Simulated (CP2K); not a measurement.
# Inner-shell spectrum of silylacetylene

Where do the core excitations of silylacetylene lie (C K and Si L₂,₃ edges), and which settings decide that?

Method: linear-response TDDFT with core-valence separation, all-electron GAPW, in CP2K 2026.2.

## Step 1: Starting point

Bond lengths: C1–C2 1.201 Å, C2–Si3 1.870 Å, C1–H4 1.066 Å, Si3–H5 1.485 Å, Si3–H6 1.485 Å, Si3–H7 1.485 Å. Angles: C1–C2–Si3 180.0°, C2–C1–H4 180.0°, C2–Si3–H5 110.5°, C2–Si3–H6 110.5°, C2–Si3–H7 110.5°, H5–Si3–H6 108.4°, H5–Si3–H7 108.4°, H6–Si3–H7 108.4°.

## Step 2: Geometry

The start structure is a rough guess, built from the bonding pattern.

Input file run.inp:

```
&GLOBAL
  PROJECT mol
  RUN_TYPE GEO_OPT
  PRINT_LEVEL LOW
  PREFERRED_DIAG_LIBRARY SCALAPACK
&END GLOBAL
&MOTION
  &GEO_OPT
    OPTIMIZER BFGS
    MAX_ITER 60
    MAX_FORCE 6.0E-4
    MAX_DR 6.0E-3
    RMS_DR 3.0E-3
  &END GEO_OPT
&END MOTION
&FORCE_EVAL
  &DFT
    BASIS_SET_FILE_NAME BASIS_MOLOPT_UZH
    POTENTIAL_FILE_NAME POTENTIAL_UZH
    CHARGE 0
    &MGRID
      CUTOFF 320
      REL_CUTOFF 40
    &END MGRID
    &SCF
      EPS_SCF 1.0E-6
      MAX_SCF 60
    &END SCF
    &XC
      &XC_FUNCTIONAL PBE
      &END XC_FUNCTIONAL
    &END XC
  &END DFT
  &SUBSYS
    &CELL
      ABC 12 12 12
      PERIODIC XYZ
    &END CELL
    &TOPOLOGY
      &CENTER_COORDINATES
      &END CENTER_COORDINATES
    &END TOPOLOGY
    &COORD
      C     1.983900   -0.113400   -0.197700
      C     0.790600   -0.045200   -0.078800
      Si   -1.067000    0.061000    0.106300
      H     3.043000   -0.174000   -0.303300
      H    -1.685200    0.577800   -1.141400
      H    -1.638400   -1.279600    0.393100
      H    -1.427100    0.973400    1.221600
    &END COORD
    &KIND C
      BASIS_SET TZV2P-MOLOPT-PBE-GTH-q4
      POTENTIAL GTH-PBE-q4
    &END KIND
    &KIND Si
      BASIS_SET TZV2P-MOLOPT-PBE-GTH-q4
      POTENTIAL GTH-PBE-q4
    &END KIND
    &KIND H
      BASIS_SET TZV2P-MOLOPT-PBE-GTH-q1
      POTENTIAL GTH-PBE-q1
    &END KIND
  &END SUBSYS
&END FORCE_EVAL
```

Started as:

```sh
$ OMP_NUM_THREADS=2 cp2k.psmp -i run.inp -o run.out
```

Numbers of over 12 decimals in the logs are rounded to 6 here.

Log:

```text
 [... set-up and first SCF ...]
    14 DIIS/Diag.  0.41E-06    1.5     0.00000056       -17.5813975918 -5.47E-12
  *** SCF run converged in    14 steps ***
  Electronic density on regular grids:        -16.0000000000       -0.0000000000
  Core density on regular grids:               15.9999999983       -0.0000000017
  Total charge density on r-space grids:       -0.0000000017
  Total charge density g-space grids:          -0.0000000017
  Overlap energy of the core charge distribution:               1.56431e-05
[...]
Total charge density on r-space grids:       -0.0000000017
  Total charge density g-space grids:          -0.0000000017
  Overlap energy of the core charge distribution:               1.115e-05
  Self energy of the core charge distribution:                -42.547043
  Core Hamiltonian energy:                                     12.269452
  Hartree energy:                                              18.664761
  Exchange-correlation energy:                                 -5.970154
  Total energy:                                               -17.582973
 ENERGY| Total FORCE_EVAL ( QS ) energy [hartree]            -17.582973
```

Elapsed: 2.9 min, on 2 threads of Intel Xeon 6975P-C (Granite Rapids), shared host; peak memory 0.99 GiB; 2.6 min of CPU time.

The optimisation converged. Bond lengths (Å): C1–C2 1.218, C2–Si3 1.821, C–H 1.071, Si–H 1.488.

## Step 3: C K edge, PBEh(45%), aug-pc-1

One atom of each bonding pattern is excited: C1 (bonded to C and H) and C2 (bonded to C and Si).

Input file run.inp:

```
&GLOBAL
  PROJECT mol
  RUN_TYPE ENERGY
  PRINT_LEVEL LOW
  PREFERRED_DIAG_LIBRARY SCALAPACK
&END GLOBAL
&FORCE_EVAL
  &DFT
    BASIS_SET_FILE_NAME EMSL_BASIS_SETS
    POTENTIAL_FILE_NAME POTENTIAL
    AUTO_BASIS RI_XAS MEDIUM
    CHARGE 0
    &MGRID
      CUTOFF 300
      REL_CUTOFF 50
      NGRIDS 5
    &END MGRID
    &QS
      METHOD GAPW
    &END QS
    &POISSON
      PERIODIC NONE
      PSOLVER WAVELET
    &END POISSON
    &SCF
      SCF_GUESS ATOMIC
      EPS_SCF 1.0E-07
      MAX_SCF 60
    &END SCF
    &XC
      &XC_FUNCTIONAL
        &HYB_GGA_XC_PBEH
          _BETA 0.45
        &END HYB_GGA_XC_PBEH
      &END XC_FUNCTIONAL
      &HF
        FRACTION 0.45
        &MEMORY
          MAX_MEMORY 4800
        &END MEMORY
      &END HF
    &END XC
    &XAS_TDP
      &DONOR_STATES
        DEFINE_EXCITED BY_INDEX
        ATOM_LIST 1 2
        STATE_TYPES 1s 1s
        N_SEARCH 7
        LOCALIZE
      &END DONOR_STATES
      TAMM_DANCOFF T
      N_EXCITED 30
      GRID C 150 200
      &KERNEL
        RI_REGION 3
        &XC_FUNCTIONAL
          &HYB_GGA_XC_PBEH
            _BETA 0.45
          &END HYB_GGA_XC_PBEH
        &END XC_FUNCTIONAL
        &EXACT_EXCHANGE
          FRACTION 0.45
        &END EXACT_EXCHANGE
      &END KERNEL
    &END XAS_TDP
    &LOCALIZE
    &END LOCALIZE
  &END DFT
  &SUBSYS
    &CELL
      ABC 13 13 13
      PERIODIC NONE
    &END CELL
    &TOPOLOGY
      &CENTER_COORDINATES
      &END CENTER_COORDINATES
    &END TOPOLOGY
    &COORD
      C     1.957278   -0.111281   -0.193703
      C     0.746840   -0.041613   -0.075500
      Si   -1.062377    0.060676    0.105567
      H     3.021550   -0.173046   -0.300290
      H    -1.657393    0.579709   -1.155577
      H    -1.609124   -1.293301    0.391915
      H    -1.396774    0.978855    1.227590
    &END COORD
    &KIND C
      BASIS_SET aug-pc-1
      POTENTIAL ALL
    &END KIND
    &KIND Si
      BASIS_SET aug-pc-1
      POTENTIAL ALL
    &END KIND
    &KIND H
      BASIS_SET aug-pc-1
      POTENTIAL ALL
    &END KIND
  &END SUBSYS
&END FORCE_EVAL
```

Log:

```text
[banner, memory and clock lines left out]
 [... set-up lines ...]
 [... banner ...]
 TOTAL NUMBERS AND MAXIMUM NUMBERS
  Total number of            - Atomic kinds:                                   3
                             - Atoms:                                          7
                             - Shell sets:                                    44
                             - Shells:                                        49
                             - Primitive Cartesian functions:                 81
                             - Cartesian basis functions:                    115
                             - Spherical basis functions:                    109
  Maximum angular momentum of the orbital basis functions:                     2
 SCF PARAMETERS         Density guess:                                    ATOMIC
                        max_scf:                                              60
                        max_scf_history:                                       0
                        max_diis:                                              4
                        eps_scf:                                        1.00E-07
                        eps_scf_history:                                0.00E+00
                        eps_diis:                                       1.00E-01
                        eps_eigval:                                     1.00E-05
                        level_shift [a.u.]:                             0.000000
                        Mixing method:                           DIRECT_P_MIXING
                        No outer SCF
 Extrapolation method: initial_guess
 Number of electrons:                                                         30
 Number of occupied orbitals:                                                 15
 Number of molecular orbitals:                                                15
 Number of orbital functions:                                                109
 Number of independent orbital functions:                                    109
 SCF WAVEFUNCTION OPTIMIZATION
  Step     Update method      Time    Convergence         Total energy    Change
     1 P_Mix/Diag. 0.40E+00    5.1     0.44806342      -368.1928529781 -3.68E+02
     2 P_Mix/Diag. 0.40E+00    2.4     0.21258254      -367.9679434125  2.25E-01
     3 P_Mix/Diag. 0.40E+00    2.4     0.14392592      -367.8807704614  8.72E-02
     4 P_Mix/Diag. 0.40E+00    2.4     0.10136361      -367.8475894054  3.32E-02
     5 P_Mix/Diag. 0.40E+00    2.4     0.06909748      -367.8348817413  1.27E-02
     6 DIIS/Diag.  0.43E-02    2.3     0.05399015      -367.8299523336  4.93E-03
     7 DIIS/Diag.  0.76E-03    2.3     0.00039601      -367.8266377809  3.31E-03
     8 DIIS/Diag.  0.62E-03    2.2     0.00234053      -367.8266380730 -2.92E-07
     9 DIIS/Diag.  0.15E-02    2.2     0.00095338      -367.8266382062 -1.33E-07
    10 DIIS/Diag.  0.70E-04    2.2     0.00016065      -367.8266391584 -9.52E-07
    11 DIIS/Diag.  0.59E-04    2.1     0.00002923      -367.8266391663 -7.90E-09
    12 DIIS/Diag.  0.32E-05    2.2     0.00000199      -367.8266391673 -1.09E-09
    13 DIIS/Diag.  0.15E-05    2.1     0.00000142      -367.8266391674 -6.48E-12
    14 DIIS/Diag.  0.31E-06    2.2     0.00000049      -367.8266391674 -1.76E-12
    15 DIIS/Diag.  0.24E-07    2.0     0.00000004      -367.8266391674  5.68E-14
  *** SCF run converged in    15 steps ***
  Electronic density on regular grids:        -20.1524477521        9.8475522479
  Core density on regular grids:               30.0000000000       -0.0000000000
  Hard and soft densities (Lebedev):         -124.0196878155     -114.1721359770
  Total Rho_soft + Rho1_hard - Rho1_soft      -29.9999995907
  Total charge density (r-space):               0.0000004093
  Total Rho_soft + Rho0_soft (g-space):         0.0000000892
  Overlap energy of the core charge distribution:               4.94548e-05
  Self energy of the core charge distribution:               -189.527796
  Core Hamiltonian energy:                                   -174.877237
  Hartree energy:                                              57.810027
  Exchange-correlation energy:                                 -5.434767
  Hartree-Fock Exchange energy:                               -14.418995
  GAPW| Exc from hard and soft atomic rho1:                   -13.114009
  GAPW| local Eh = 1 center integrals:                        -28.263911
  Total energy:                                              -367.826639
  !===========================================================================!
  !                              XAS TDP                                      !
  !    Starting TDDFPT driven X-rays absorption spectroscopy calculations     !
  !===========================================================================!
  # Create and initialize the XAS_TDP environment
 LOCALIZE| The spread relative to a set of orbitals is computed
 LOCALIZE| Orbitals to be localized: Those with index between          1 and        7
 LOCALIZE| Spread defined by the Berry phase operator
 LOCALIZE| Optimal unitary transformation generated by Jacobi algorithm
  XAS_TDP| Reference calculation: Restricted Closed-Shell Kohn-Sham
  XAS_TDP| Tamm-Dancoff Approximation (TDA): On
  XAS_TDP| Transition Dipole Representation: VELOCITY
  XAS_TDP| EPS_PGF_XAS: 1.0E-05 (= EPS_PGF_ORB)
  XAS_TDP| EPS_FILTER: 1.0E-10
  XAS_TDP| Radial Grid(s) Info: Kind,  na,  nr
                                   C, 150, 200
  XAS_TDP| RI Region's Radius:  3.00 Ang
  XAS_TDP| XC Kernel Functional(s) used for the kernel:
 [... set-up lines ...]
  XAS_TDP| Exact Exchange Kernel: Yes
  EXACT_EXCHANGE| Scale: 0.450
  EXACT_EXCHANGE| Potential : Coulomb
  EXACT_EXCHANGE| EPS_SCREENING: 1.0E-08
  XAS_TDP| Overlap matrix occupation:  1.00
  # Localizing core orbitals for better identification
    Spread Functional     sum_in -w_i ln(|z_in|^2)    sum_in w_i(1-|z_in|^2)
                          sum_in w_i(1-|z_in|^2)/n
    Initial Spread (Berry) :                 1.7409613744        1.7339354769
                                             0.2477050681
    Localization by iterative Jacobi rotation
    Localization  for spin   1 converged in   2477 iterations
    Spread Functional     sum_in -w_i ln(|z_in|^2)    sum_in w_i(1-|z_in|^2)
                          sum_in w_i(1-|z_in|^2)/n
    Total Spread (Berry) :                   1.3899156480        1.3859029863
                                             0.1979861409
  # Diagonalize localized MOs wrt the KS matrix in the subspace of each excited
    atom for better donor state identification.
  # Assign the relevant subset of the    7  lowest energy MOs to excited atoms
                    Associated    Associated        Distance to   MO spread (Ang^2)
  Spin  MO index    atom index     atom kind    MO center (Ang)   -w_i ln(|z_ij|^2)
     1         2             1             C          1.876E-05           2.774E-02
     1         3             2             C          6.611E-05           2.773E-02
  # Integrating the xc kernel on the atomic grids ...
      Excited atom, natoms in RI_REGION:
                 1                    3
                 2                    7
  # Computing the RI 3-center Coulomb integrals ...
  # Computing the RI 3-center Exchange integrals for batch    1(/   1) of 2 atoms of kind: C
  # Start of calculations for donor state of type 1s for atom   1 of kind C
    The following localized MO(s) have been associated with the donor state(s)
    based on the overlap with the components of a minimal STO basis:
                                             Spin   MO index     overlap(sum)
                                                1          2          0.98922
    The next best overlap for spin 1 is 0.00000 for MO with index    1
    Mulliken population analysis retricted to the associated MO(s) yields:
                                                  Spin  MO index     charge
                                                     1         2      0.989
    Calculations done:
    First singlet XAS excitation energy (eV):                281.336103
  # Start of calculations for donor state of type 1s for atom   2 of kind C
    The following localized MO(s) have been associated with the donor state(s)
    based on the overlap with the components of a minimal STO basis:
                                             Spin   MO index     overlap(sum)
                                                1          3          0.98994
    The next best overlap for spin 1 is 0.00000 for MO with index    1
    Mulliken population analysis retricted to the associated MO(s) yields:
                                                  Spin  MO index     charge
                                                     1         3      0.990
    Calculations done:
    First singlet XAS excitation energy (eV):                281.055380
  !===========================================================================!
  !     End of TDDFPT driven X-rays absorption spectroscopy calculations      !
  !===========================================================================!
 ENERGY| Total FORCE_EVAL ( QS ) energy [hartree]           -367.826639
```

The job ended after 45 s (2 threads; peak memory 1.4 GiB).

109 basis functions. The leading line of an atom is its first one with 35 % of the strongest within 2.5 eV of its lowest line over the strength cut. The first lines with a strength over 0.0015, states within 0.01 eV together:

```csv
atom,energy (eV),states,"strength, one atom"
C1 (bonded to C and H),281.34,2,0.1031
,284.31,1,0.0071
,284.84,1,0.0035
,285.48,3,0.0058
,286.19,1,0.0051
,286.28,2,0.0069
,286.40,2,0.0016
C2 (bonded to C and Si),281.06,2,0.0830
,283.98,1,0.0022
,284.23,1,0.0067
,284.79,2,0.0123
,285.49,2,0.0036
,285.72,1,0.0060
,285.93,2,0.0028
```

On this uncorrected scale the thresholds (GW2X ionisation energy less its shift, from the run below) lie at C1 286.2 and C2 285.7 eV; lines above them are discretised continuum.

Broadened with Gaussians of full width 0.5 eV, alike atoms added (oscillator strength per eV; rows of zeros left out):

```csv
E (eV),sum,C1,C2
280.50,0.005,0.000,0.005
280.75,0.060,0.004,0.056
281.00,0.206,0.056,0.150
281.25,0.280,0.178,0.102
281.50,0.161,0.143,0.018
281.75,0.030,0.029,0.001
282.00,0.002,0.002,0.000
283.75,0.004,0.000,0.003
284.00,0.016,0.005,0.011
284.25,0.028,0.013,0.015
284.50,0.026,0.010,0.015
284.75,0.032,0.007,0.025
285.00,0.021,0.006,0.016
285.25,0.014,0.007,0.007
285.50,0.025,0.011,0.014
285.75,0.025,0.007,0.018
286.00,0.023,0.013,0.010
286.25,0.028,0.024,0.004
286.50,0.026,0.014,0.011
286.75,0.032,0.003,0.029
287.00,0.025,0.001,0.025
287.25,0.013,0.002,0.011
287.50,0.006,0.004,0.002
287.75,0.003,0.003,0.000
288.00,0.007,0.001,0.006
288.25,0.030,0.001,0.029
288.50,0.041,0.004,0.037
288.75,0.020,0.006,0.013
289.00,0.010,0.004,0.006
289.25,0.007,0.003,0.004
289.50,0.008,0.007,0.001
289.75,0.026,0.026,0.000
290.00,0.029,0.029,0.000
290.25,0.009,0.009,0.001
290.50,0.004,0.002,0.002
```

## Step 4: GW2X correction, C K edge

Changed: GW2X switched on. The orbitals of the earlier run with this functional and basis are copied in, so most of the SCF is skipped.

Edit run.inp of step 3 so:

```diff
@@ -25,3 +25,3 @@
     &SCF
-      SCF_GUESS ATOMIC
+      SCF_GUESS RESTART
       EPS_SCF 1.0E-07
@@ -64,2 +64,4 @@
       &END KERNEL
+      &GW2X
+      &END GW2X
     &END XAS_TDP
```

Log:

```text
 [... SCF ...]
 Total energy:                                              -367.826639
 [...]
  # Start of calculations for donor state of type 1s for atom   1 of kind C
    The following localized MO(s) have been associated with the donor state(s)
    based on the overlap with the components of a minimal STO basis:
                                             Spin   MO index     overlap(sum)
                                                1          2          0.98922
    The next best overlap for spin 1 is 0.00000 for MO with index    1
    Mulliken population analysis retricted to the associated MO(s) yields:
                                                  Spin  MO index     charge
                                                     1         2      0.989
    - GW2X correction for donor MO with spin  1 and MO index    2:
                             iteration                convergence (eV)
                                     1                       10.991203
                                     2                        2.301001
                                     3                        0.038892
                                     4                        0.000010
      Final GW2X shift for this donor MO (eV):   5.739529
    Calculations done:
    First singlet XAS excitation energy (eV):                287.075632
    Ionization potentials for XPS (GW2X):                    291.925667
  # Start of calculations for donor state of type 1s for atom   2 of kind C
    The following localized MO(s) have been associated with the donor state(s)
    based on the overlap with the components of a minimal STO basis:
                                             Spin   MO index     overlap(sum)
                                                1          3          0.98994
    The next best overlap for spin 1 is 0.00000 for MO with index    1
    Mulliken population analysis retricted to the associated MO(s) yields:
                                                  Spin  MO index     charge
                                                     1         3      0.990
    - GW2X correction for donor MO with spin  1 and MO index    3:
                             iteration                convergence (eV)
                                     1                       11.304613
                                     2                        2.214496
                                     3                        0.034155
                                     4                        0.000007
      Final GW2X shift for this donor MO (eV):   5.521567
    Calculations done:
    First singlet XAS excitation energy (eV):                286.576947
    Ionization potentials for XPS (GW2X):                    291.205375
  !===========================================================================!
  !     End of TDDFPT driven X-rays absorption spectroscopy calculations      !
  !===========================================================================!
 ENERGY| Total FORCE_EVAL ( QS ) energy [hartree]           -366.901080
```

Elapsed: 50 s, on 2 threads; peak memory 1.4 GiB; 35 s of CPU time.

The closing ENERGY line (-366.901 Ha) differs from the SCF total energy (-367.827 Ha); it is printed after the GW2X step and isn't used here.

Against PBEh(45%) in aug-pc-1, the leading lines move by +5.74 eV (C1, to 287.08) and +5.52 eV (C2, to 286.58).

```csv
atom,GW2X shift (eV),core ionisation energy (eV),leading line (eV),term value (eV)
C1,5.74,291.93,287.08,4.85
C2,5.52,291.21,286.58,4.63
```

(Continued in part 2 of 2.)

[Banner, clock and machine lines of the logs are left out without a mark of their own.]

[Logs are printed without paths, hosts, clocks, repeated set-up lines and the standing remarks that a program may print on its own settings, such as how far it seeks lower states.]

[Hosts, paths, dates, database ids (printed as entryN), source tags and the programs' standing remarks are cut or masked in the printed files.]
